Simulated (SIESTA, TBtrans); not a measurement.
# 13 atomic layers of ZnS(001), S-terminated, between Pt(100) leads (relaxed at zero bias, lead layers held): electron transport

A study of how the conductance of 13 atomic layers of ZnS(001), S-terminated, between Pt(100) leads (relaxed at zero bias, lead layers held) changes with the level of theory. The current runs along the third cell vector; the first and last atoms are layers of the leads.

Method: PBE, numerical atomic orbitals (DZP), PseudoDojo norm-conserving files converted to PSML; other levels are named step by step, in the first sound run; inputs show where later runs differ, in SIESTA 5.4.2 and TBtrans 5.4.2.

This is a report of a sequence of runs, with most program output left out.

## Step 1: The starting structure

The cell holds 39 atoms: 26 Pt, 7 S and 6 Zn. Its edges and angles: a = 3.970 Å, b = 3.970 Å, c = 42.733 Å, α = 90.0°, β = 90.0°, γ = 90.0°. Regions: left electrode layer, 8 atoms (8 Pt); scattering region, 23 atoms (10 Pt, 7 S and 6 Zn); right electrode layer, 8 atoms (8 Pt). The structure's axis is c.

## Step 2: Relaxation with the leads held

Contact distances set the coupling to the leads, so they are relaxed before any transport step; the lead layers are held so that they stay copies of the electrode cell.

The input, RELAX.fdf:

```
SystemLabel RELAX
NumberOfAtoms 39
NumberOfSpecies 3
%block ChemicalSpeciesLabel
  1 78 Pt
  2 16 S
  3 30 Zn
%endblock ChemicalSpeciesLabel
LatticeConstant 1.0 Ang
%block LatticeVectors
  3.970000 0.000000 0.000000
  0.000000 3.970000 0.000000
  0.000000 0.000000 42.732621
%endblock LatticeVectors
AtomicCoordinatesFormat Ang
%block AtomicCoordinatesAndAtomicSpecies
  0.000000 0.000000 0.992500 1
  1.985000 1.985000 0.992500 1
  1.985000 0.000000 2.977500 1
  0.000000 1.985000 2.977500 1
  0.000000 0.000000 4.962500 1
  1.985000 1.985000 4.962500 1
  1.985000 0.000000 6.947500 1
  0.000000 1.985000 6.947500 1
  0.000000 0.000000 8.932500 1
  1.985000 1.985000 8.932500 1
  1.985000 0.000000 10.917500 1
  0.000000 1.985000 10.917500 1
  0.000000 0.000000 12.420788 2
  1.985000 0.000000 13.746292 3
  1.985000 1.985000 15.071796 2
  0.000000 1.985000 16.397299 3
  0.000000 0.000000 17.722803 2
  1.985000 0.000000 19.048307 3
  1.985000 1.985000 20.373810 2
  0.000000 1.985000 21.699314 3
  0.000000 0.000000 23.024818 2
  1.985000 0.000000 24.350322 3
  1.985000 1.985000 25.675825 2
  0.000000 1.985000 27.001329 3
  0.000000 0.000000 28.326833 2
  1.985000 0.000000 29.830121 1
  0.000000 1.985000 29.830121 1
  0.000000 0.000000 31.815121 1
  1.985000 1.985000 31.815121 1
  1.985000 0.000000 33.800121 1
  0.000000 1.985000 33.800121 1
  0.000000 0.000000 35.785121 1
  1.985000 1.985000 35.785121 1
  1.985000 0.000000 37.770121 1
  0.000000 1.985000 37.770121 1
  0.000000 0.000000 39.755121 1
  1.985000 1.985000 39.755121 1
  1.985000 0.000000 41.740121 1
  0.000000 1.985000 41.740121 1
%endblock AtomicCoordinatesAndAtomicSpecies
XC.Functional GGA
XC.Authors PBE
PAO.BasisSize DZP
PAO.EnergyShift 0.01 Ry
PAO.SplitNorm 0.15
Mesh.Cutoff 200 Ry
ElectronicTemperature 1200 K
Spin non-polarized
MaxSCFIterations 100
SCF.MustConverge false
SCF.DM.Tolerance 0.001
SCF.H.Tolerance 0.01 eV
SCF.Mixer.Method Pulay
SCF.Mixer.Weight 0.1
SCF.Mixer.History 8
WriteMullikenPop 1
%block kgrid.MonkhorstPack
  4 0 0 0.0
  0 4 0 0.0
  0 0 1 0.0
%endblock kgrid.MonkhorstPack
Diag.ParallelOverK true
MD.TypeOfRun Broyden
MD.Steps 14
MD.MaxForceTol 0.1 eV/Ang
MD.MaxDispl 0.15 Ang
Geometry.Must.Converge false
WriteForces true
WriteMDXmol true
%block Geometry.Constraints
  atom [1 -- 8]
  atom [32 -- 39]
%endblock Geometry.Constraints
```

Command:

```
> OMP_NUM_THREADS=1 mpirun -n 4 siesta RELAX.fdf > relax.out
```

Wall time 9.5 min (4 MPI ranks of Arm Neoverse V2, shared host); peak memory 1.2 GiB.

The steps of the relaxation:

| step | energy less that of the first step (eV) |
| --- | --- |
| 1 | 0.0000 |
| 2 | -0.0579 |
| 3 | -0.1575 |
| 4 | -0.1834 |
| 5 | -0.1880 |

The atoms that moved most (Å):

```csv
atom,dx,dy,dz,length
Pt12,0.000,0.000,0.111,0.111
Pt26,0.000,0.000,-0.109,0.109
Pt11,0.000,0.000,-0.079,0.079
Pt27,0.000,0.000,0.077,0.077
Pt29,0.000,0.000,0.069,0.069
Pt10,0.000,0.000,-0.064,0.064
S13,0.000,0.000,0.037,0.037
S25,0.000,0.000,-0.037,0.037
```

Final coordinates:

```xyz
39
Lattice="3.9700 0.0000 0.0000 0.0000 3.9700 0.0000 0.0000 0.0000 42.7326" Properties=species:S:1:pos:R:3 pbc="T T T"
Pt    0.0000    0.0000    0.9925
Pt    1.9850    1.9850    0.9925
Pt    1.9850    0.0000    2.9775
Pt    0.0000    1.9850    2.9775
Pt    0.0000    0.0000    4.9625
Pt    1.9850    1.9850    4.9625
Pt    1.9850    0.0000    6.9475
Pt    0.0000    1.9850    6.9475
Pt    0.0000    0.0000    8.9539
Pt    1.9850    1.9850    8.8685
Pt    1.9850    0.0000   10.8390
Pt    0.0000    1.9850   11.0285
S     0.0000    0.0000   12.4576
Zn    1.9850    0.0000   13.7797
S     1.9850    1.9850   15.0886
Zn    0.0000    1.9850   16.4062
S     0.0000    0.0000   17.7256
Zn    1.9850    0.0000   19.0498
S     1.9850    1.9850   20.3745
Zn    0.0000    1.9850   21.7006
S     0.0000    0.0000   23.0231
Zn    1.9850    0.0000   24.3423
S     1.9850    1.9850   25.6592
Zn    0.0000    1.9850   26.9686
S     0.0000    0.0000   28.2902
Pt    1.9850    0.0000   29.7207
Pt    0.0000    1.9850   29.9071
Pt    0.0000    0.0000   31.7982
Pt    1.9850    1.9850   31.8842
Pt    1.9850    0.0000   33.8187
Pt    0.0000    1.9850   33.8056
Pt    0.0000    0.0000   35.7851
Pt    1.9850    1.9850   35.7851
Pt    1.9850    0.0000   37.7701
Pt    0.0000    1.9850   37.7701
Pt    0.0000    0.0000   39.7551
Pt    1.9850    1.9850   39.7551
Pt    1.9850    0.0000   41.7401
Pt    0.0000    1.9850   41.7401
```

Numbers from this step:

```
free energy                            : -128588.7048 eV
Fermi energy                           : -1.940 eV
orbitals                               : 699
largest force component on a free atom : 0.09299 eV/Å
geometry steps                         : 6
```

The path lists 5 of the run's 6 geometries; the energy of the last one is missing from the table. From the first geometry to the last the energy changes by -0.197 eV.

## Step 3: One principal layer of the lead

This step: PBE, numerical atomic orbitals (DZP), PseudoDojo norm-conserving files converted to PSML; periodic bulk run (SIESTA 5.4.2).

System of this step: principal layer of the lead. The cell holds 8 atoms: 8 Pt. Cell: a = 3.970 Å, b = 3.970 Å, c = 7.940 Å, α = 90.0°, β = 90.0°, γ = 90.0°. The structure's axis is c.

The half-infinite leads enter through self-energies, which come from the Hamiltonian of one bulk principal layer. This run also gives the lead's Fermi level, to which the junction is matched.

The input, ELEC.fdf:

```
SystemLabel ELEC
NumberOfAtoms 8
NumberOfSpecies 3
%block ChemicalSpeciesLabel
  1 78 Pt
  2 16 S
  3 30 Zn
%endblock ChemicalSpeciesLabel
LatticeConstant 1.0 Ang
%block LatticeVectors
  3.970000 0.000000 0.000000
  0.000000 3.970000 0.000000
  0.000000 0.000000 7.940000
%endblock LatticeVectors
AtomicCoordinatesFormat Ang
%block AtomicCoordinatesAndAtomicSpecies
  0.000000 0.000000 0.992500 1
  1.985000 1.985000 0.992500 1
  1.985000 0.000000 2.977500 1
  0.000000 1.985000 2.977500 1
  0.000000 0.000000 4.962500 1
  1.985000 1.985000 4.962500 1
  1.985000 0.000000 6.947500 1
  0.000000 1.985000 6.947500 1
%endblock AtomicCoordinatesAndAtomicSpecies
XC.Functional GGA
XC.Authors PBE
PAO.BasisSize DZP
PAO.EnergyShift 0.01 Ry
PAO.SplitNorm 0.15
Mesh.Cutoff 300 Ry
ElectronicTemperature 300 K
Spin non-polarized
MaxSCFIterations 200
SCF.MustConverge true
SCF.DM.Tolerance 0.0001
SCF.H.Tolerance 0.001 eV
SCF.Mixer.Method Pulay
SCF.Mixer.Weight 0.05
SCF.Mixer.History 10
WriteMullikenPop 1
%block kgrid.MonkhorstPack
  8 0 0 0.0
  0 8 0 0.0
  0 0 12 0.0
%endblock kgrid.MonkhorstPack
Diag.ParallelOverK true
TS.HS.Save true
TS.DE.Save true
```

Command:

```
> OMP_NUM_THREADS=1 mpirun -n 4 siesta ELEC.fdf > periodic.lead.out
```

Elapsed: 21 s, on 4 MPI ranks; peak memory 0.84 GiB.

Numbers from this step:

* free energy: -28419.9113 eV
* Fermi energy: -2.060 eV
* orbitals: 152
* largest coupling past the next principal layer: 0 eV

SIESTA lists orbital radii in bohr. The longest on the lead's atoms, 6.39 bohr, is 3.38 Å, so two such orbitals overlap up to 6.77 Å; the nearest atoms of layers two apart are 10.12 Å apart. The projectors of the pseudopotentials let the Hamiltonian reach a little farther than the overlap.

The open system couples each principal layer to its neighbours alone. The stored Hamiltonian has no element past the next layer.

## Step 4: The junction at zero bias, case PBE, DZP, periodic

This step: PBE, numerical atomic orbitals (DZP), PseudoDojo norm-conserving files converted to PSML; periodic run of the junction (SIESTA 5.4.2).

System of this step: 13 atomic layers of ZnS(001), S-terminated, between Pt(100) leads as built, then relaxed. The cell holds 39 atoms: 26 Pt, 7 S and 6 Zn. Its edges and angles: a = 3.970 Å, b = 3.970 Å, c = 42.733 Å, α = 90.0°, β = 90.0°, γ = 90.0°. Regions: left electrode layer, 8 atoms (8 Pt); scattering region, 23 atoms (10 Pt, 7 S and 6 Zn); right electrode layer, 8 atoms (8 Pt). The structure's axis is c.

The junction runs as a periodic cell, and its Hamiltonian is saved for the transmission.

The input, DEV.fdf:

```
SystemLabel DEV
NumberOfAtoms 39
NumberOfSpecies 3
%block ChemicalSpeciesLabel
  1 78 Pt
  2 16 S
  3 30 Zn
%endblock ChemicalSpeciesLabel
LatticeConstant 1.0 Ang
%block LatticeVectors
  3.970000 0.000000 0.000000
  0.000000 3.970000 0.000000
  0.000000 0.000000 42.732621
%endblock LatticeVectors
AtomicCoordinatesFormat Ang
%block AtomicCoordinatesAndAtomicSpecies
  0.000000 0.000000 0.992500 1
  1.985000 1.985000 0.992500 1
  1.985000 0.000000 2.977500 1
  0.000000 1.985000 2.977500 1
  0.000000 0.000000 4.962500 1
  1.985000 1.985000 4.962500 1
  1.985000 0.000000 6.947500 1
  0.000000 1.985000 6.947500 1
  0.000000 -0.000000 8.953928 1
  1.985000 1.985000 8.868537 1
  1.985000 -0.000000 10.838986 1
  0.000000 1.985000 11.028533 1
  -0.000000 -0.000000 12.457603 2
  1.985000 -0.000000 13.779743 3
  1.985000 1.985000 15.088622 2
  -0.000000 1.985000 16.406206 3
  -0.000000 0.000000 17.725629 2
  1.985000 0.000000 19.049772 3
  1.985000 1.985000 20.374450 2
  -0.000000 1.985000 21.700635 3
  -0.000000 0.000000 23.023116 2
  1.985000 0.000000 24.342329 3
  1.985000 1.985000 25.659221 2
  -0.000000 1.985000 26.968586 3
  -0.000000 -0.000000 28.290153 2
  1.985000 0.000000 29.720705 1
  -0.000000 1.985000 29.907138 1
  -0.000000 0.000000 31.798194 1
  1.985000 1.985000 31.884226 1
  1.985000 -0.000000 33.818717 1
  -0.000000 1.985000 33.805601 1
  0.000000 0.000000 35.785121 1
  1.985000 1.985000 35.785121 1
  1.985000 0.000000 37.770121 1
  0.000000 1.985000 37.770121 1
  0.000000 0.000000 39.755121 1
  1.985000 1.985000 39.755121 1
  1.985000 0.000000 41.740121 1
  0.000000 1.985000 41.740121 1
%endblock AtomicCoordinatesAndAtomicSpecies
XC.Functional GGA
XC.Authors PBE
PAO.BasisSize DZP
PAO.EnergyShift 0.01 Ry
PAO.SplitNorm 0.15
Mesh.Cutoff 300 Ry
ElectronicTemperature 300 K
Spin non-polarized
MaxSCFIterations 200
SCF.MustConverge true
SCF.DM.Tolerance 0.0001
SCF.H.Tolerance 0.001 eV
SCF.Mixer.Method Pulay
SCF.Mixer.Weight 0.05
SCF.Mixer.History 10
WriteMullikenPop 1
%block kgrid.MonkhorstPack
  8 0 0 0.0
  0 8 0 0.0
  0 0 2 0.0
%endblock kgrid.MonkhorstPack
%block TS.Elecs
  Left
  Right
%endblock TS.Elecs
%block TS.Elec.Left
  HS ELEC.TSHS
  DM-init bulk
  chemical-potential Left
  semi-inf-direction -A3
  electrode-position 1
  bulk true
  Eta 0.0001 eV
  Out-of-core false
  tbt.Out-of-core false
%endblock TS.Elec.Left
%block TS.Elec.Right
  HS ELEC.TSHS
  DM-init bulk
  chemical-potential Right
  semi-inf-direction +A3
  electrode-position end -1
  bulk true
  Eta 0.0001 eV
  Out-of-core false
  tbt.Out-of-core false
%endblock TS.Elec.Right
%block TS.ChemPots
  Left
  Right
%endblock TS.ChemPots
%block TS.ChemPot.Left
  mu V/2
  contour.eq
    begin
      C-Left
      T-Left
    end
%endblock TS.ChemPot.Left
%block TS.Contour.C-Left
  part circle
  from -150.0 eV + V/2 to -10 kT + V/2
  points 40
  method g-legendre
%endblock TS.Contour.C-Left
%block TS.Contour.T-Left
  part tail
  from prev to inf
  points 10
  method g-fermi
%endblock TS.Contour.T-Left
%block TS.ChemPot.Right
  mu -V/2
  contour.eq
    begin
      C-Right
      T-Right
    end
%endblock TS.ChemPot.Right
%block TS.Contour.C-Right
  part circle
  from -150.0 eV - V/2 to -10 kT - V/2
  points 40
  method g-legendre
%endblock TS.Contour.C-Right
%block TS.Contour.T-Right
  part tail
  from prev to inf
  points 10
  method g-fermi
%endblock TS.Contour.T-Right
TS.Elecs.Neglect.Principal true
TS.Contours.Eq.Pole 2.5 eV
%block TS.Contours.nEq
  neq
%endblock TS.Contours.nEq
%block TS.Contour.nEq.neq
  part line
  from -|V|/2 - 5 kT to |V|/2 + 5 kT
  delta 0.02 eV
  method mid-rule
%endblock TS.Contour.nEq.neq
Diag.ParallelOverK true
SaveElectrostaticPotential true
DM.UseSaveDM true
SolutionMethod diagon
TS.HS.Save true
```

Command:

```
> OMP_NUM_THREADS=1 mpirun -n 4 siesta DEV.fdf > periodic.scf0.out
```

Run time: 16 min. Hardware: 4 MPI ranks; peak memory 1.5 GiB.

This step gave:

```
free energy  : -128588.1227 eV
Fermi energy : -1.924 eV
orbitals     : 699
lead step    : -0.01246 eV
```

This run is periodic; the leads' self-energies come in only at the next step. Counted from each run's Fermi level, the end layer's on-site energies lie 0.012 eV from those of the bulk electrode, a small step on average.

## Step 5: Transmission at zero bias, case PBE, DZP, periodic

This step: PBE, numerical atomic orbitals (DZP), PseudoDojo norm-conserving files converted to PSML; Hamiltonian of the periodic cell between leads' self-energies (TBtrans 5.4.2).

With the Hamiltonian fixed, the transmission follows on an energy grid along the real axis; no further self-consistency is needed.

The input, TBT.fdf:

```
TS.Voltage 0 eV
TBT.HS DEV.TSHS
%block TBT.k
  14 0 0 0.0
  0 14 0 0.0
  0 0 1 0.0
%endblock TBT.k
%block TBT.Contour.line
  from -1.02 eV to 1.02 eV
  delta 0.04 eV
  method mid-rule
%endblock TBT.Contour.line
TBT.T.Bulk true
TBT.DOS.Gf true
TBT.T.Eig 0
TBT.Elecs.Eta 0.0001 eV
%include DEV.fdf
```

Command:

```
> OMP_NUM_THREADS=1 mpirun -n 4 tbtrans TBT.fdf > periodic.tbt0.out
```

The job ended after 7.4 min (4 MPI ranks; peak memory 0.24 GiB).

Numbers from this step:

- transmission at the Fermi level: 0.001033
- open channels of the lead: 4.118
- conductance: 0.001098 G₀
- conductance per area: 5.40e11 S/m²
- thermopower: -41.99 μV/K

One spin. The transmission by energy, zero at the Fermi level:

```
energy (eV)  transmission
     -1.000        3.2e-4
     -0.920        3.2e-4
     -0.880        3.1e-4
     -0.800        3.1e-4
     -0.720        3.2e-4
     -0.640        3.3e-4
     -0.600        3.4e-4
     -0.520        3.6e-4
     -0.440        3.9e-4
     -0.360        4.3e-4
     -0.320        4.5e-4
     -0.240        5.3e-4
     -0.160        6.0e-4
     -0.120        7.0e-4
     -0.040        8.2e-4
      0.000       0.00103
      0.040       0.00127
      0.120       0.00284
      0.160       0.00256
      0.240        0.0115
      0.320       0.00398
      0.360       0.00210
      0.440       0.00376
      0.520       0.00523
      0.600       0.00858
      0.640        0.0106
      0.720        0.0152
      0.800        0.0223
      0.880        0.0290
      0.920        0.0310
      1.000        0.0362
```

At the mean Fermi level; k in fractions of b1, b2. Transmission by k, the first 40 of 100 rows:

```csv
k1,k2,weight,t
-0.4286,0,0.0102,5.44e-5
-0.3571,0,0.0102,4.60e-5
-0.2857,0,0.0102,1.73e-4
-0.2143,0,0.0102,2.07e-4
-0.1429,0,0.0102,0.0053
-0.07143,0,0.0102,0.028
0,0,0.005102,0.03686
0.5,0,0.005102,5.63e-5
-0.4286,0.07143,0.0102,5.62e-5
-0.3571,0.07143,0.0102,5.59e-5
-0.2857,0.07143,0.0102,3.78e-5
-0.2143,0.07143,0.0102,3.51e-4
-0.1429,0.07143,0.0102,4.55e-4
-0.07143,0.07143,0.0102,0.005147
0,0.07143,0.0102,0.02839
0.07143,0.07143,0.0102,0.005147
0.1429,0.07143,0.0102,4.55e-4
0.2143,0.07143,0.0102,3.51e-4
0.2857,0.07143,0.0102,3.78e-5
0.3571,0.07143,0.0102,5.59e-5
0.4286,0.07143,0.0102,5.62e-5
0.5,0.07143,0.0102,3.10e-5
-0.4286,0.1429,0.0102,2.38e-6
-0.3571,0.1429,0.0102,9.16e-7
-0.2857,0.1429,0.0102,1.79e-6
-0.2143,0.1429,0.0102,2.04e-5
-0.1429,0.1429,0.0102,1.05e-5
-0.07143,0.1429,0.0102,4.44e-4
0,0.1429,0.0102,0.00497
0.07143,0.1429,0.0102,4.44e-4
0.1429,0.1429,0.0102,1.05e-5
0.2143,0.1429,0.0102,2.04e-5
0.2857,0.1429,0.0102,1.79e-6
0.3571,0.1429,0.0102,9.16e-7
0.4286,0.1429,0.0102,2.38e-6
0.5,0.1429,0.0102,4.53e-6
-0.4286,0.2143,0.0102,1.51e-5
-0.3571,0.2143,0.0102,5.97e-6
-0.2857,0.2143,0.0102,9.47e-6
-0.2143,0.2143,0.0102,2.33e-5
```

Mulliken DOS an atom, one spin over height of the atomic layer and energy from the Fermi level.

Values in states/eV, 12 rows by 16 columns, each cell a mean:
```
0.14 0.12 0.07 0.04 0.02 0.01 0.01 0.01 0.01 0.01 0.02 0.04 0.07 0.11 0.13 0.13
0.17 0.13 0.07 0.03 0.02 0.01 0.01 0.00 0.01 0.01 0.02 0.03 0.07 0.13 0.16 0.18
0.19 0.18 0.11 0.03 0.02 0.01 0.01 0.00 0.01 0.01 0.01 0.03 0.10 0.18 0.18 0.17
0.29 0.27 0.17 0.04 0.02 0.01 0.00 0.00 0.00 0.01 0.01 0.03 0.15 0.26 0.28 0.22
0.59 0.46 0.20 0.04 0.02 0.01 0.00 0.00 0.00 0.01 0.02 0.04 0.17 0.41 0.52 0.58
0.89 0.58 0.20 0.05 0.02 0.01 0.00 0.00 0.00 0.01 0.02 0.05 0.18 0.56 0.81 0.98
1.01 0.64 0.19 0.05 0.02 0.01 0.00 0.00 0.00 0.01 0.02 0.05 0.17 0.60 0.94 1.12
0.98 0.59 0.15 0.05 0.02 0.01 0.00 0.00 0.00 0.01 0.02 0.05 0.14 0.54 0.91 1.04
0.80 0.49 0.13 0.04 0.01 0.00 0.00 0.00 0.00 0.00 0.01 0.03 0.11 0.45 0.74 0.73
0.76 0.45 0.11 0.03 0.01 0.00 0.00 0.00 0.00 0.00 0.01 0.03 0.09 0.41 0.71 0.71
0.67 0.44 0.10 0.03 0.01 0.00 0.00 0.00 0.00 0.00 0.01 0.02 0.09 0.40 0.64 0.54
0.66 0.48 0.10 0.02 0.01 0.00 0.00 0.00 0.00 0.00 0.01 0.02 0.08 0.42 0.63 0.57
```
Columns: height of the atomic layer (Å) from 8.91 to 33.8 (not evenly spaced); rows upwards: energy from the Fermi level (eV) from -1 to 1.

One spin. The open channels of the lead by energy, zero at the Fermi level:

```csv
energy (eV),open channels of the lead
-1.000,3.94
-0.960,3.92
-0.880,3.98
-0.840,3.83
-0.800,3.92
-0.720,4.00
-0.680,3.92
-0.640,4.12
-0.560,4.46
-0.520,4.26
-0.440,4.26
-0.400,4.26
-0.360,4.38
-0.280,4.67
-0.240,4.79
-0.200,5.02
-0.120,4.89
-0.080,4.75
-0.040,4.44
0.000,4.12
0.040,3.74
0.080,3.53
0.120,3.07
0.200,2.47
0.240,2.45
0.280,2.37
0.360,1.88
0.400,1.86
0.440,1.87
0.520,1.58
0.560,1.58
0.640,1.70
0.680,1.74
0.720,1.78
0.800,1.70
0.840,1.70
0.880,1.70
0.960,1.70
1.000,1.70
```

One spin; device region. Table of density of states, device by energy, zero at the Fermi level; read off at these points:

| energy (eV) | density of states, device (states/eV) |
| --- | --- |
| -1.000 | 6.28 |
| -0.920 | 6.71 |
| -0.880 | 6.27 |
| -0.800 | 6.08 |
| -0.720 | 6.30 |
| -0.640 | 7.50 |
| -0.600 | 6.99 |
| -0.520 | 7.04 |
| -0.440 | 7.26 |
| -0.360 | 8.05 |
| -0.320 | 8.41 |
| -0.240 | 10.1 |
| -0.160 | 10.6 |
| -0.120 | 10.2 |
| -0.040 | 9.42 |
| 0.000 | 10.7 |
| 0.040 | 8.82 |
| 0.120 | 9.17 |
| 0.160 | 8.02 |
| 0.240 | 6.82 |
| 0.320 | 5.53 |
| 0.360 | 3.67 |
| 0.440 | 2.74 |
| 0.480 | 3.55 |
| 0.520 | 3.00 |
| 0.600 | 2.08 |
| 0.640 | 2.07 |
| 0.720 | 2.21 |
| 0.800 | 1.80 |
| 0.880 | 1.74 |
| 0.920 | 1.73 |
| 1.000 | 1.72 |

The conductance is 0.00110 G0. The thermopower is negative, since T(E) rises through the Fermi level. By hand: With G0 = 2e²/h = 77.48 µS, G = 0.00110 × 77.48 µS = 0.0851 µS, a resistance of 11.8 MΩ a cell. Mott's formula S = −(π²k²T/3e) d ln T/dE has the factor 7.33 µV/K × eV at 300 K; T(−0.05 eV) = 8.20e-4 and T(+0.05 eV) = 0.001376 give a slope of 5.18 per eV and S ≈ -38.0 µV/K, against -42.0 from the full integral. Per area that is a resistance of 1.85 Ω µm². The largest transmission lies at normal incidence, 0.037.

(Continued in part 2 of 2.)

[Logs are printed without paths, hosts, clocks, repeated set-up lines and the standing remarks that a program may print on its own settings, such as how far it seeks lower states.]

[Hosts, paths, dates, database ids (printed as entryN), source tags and the programs' standing remarks are cut or masked in the printed files.]
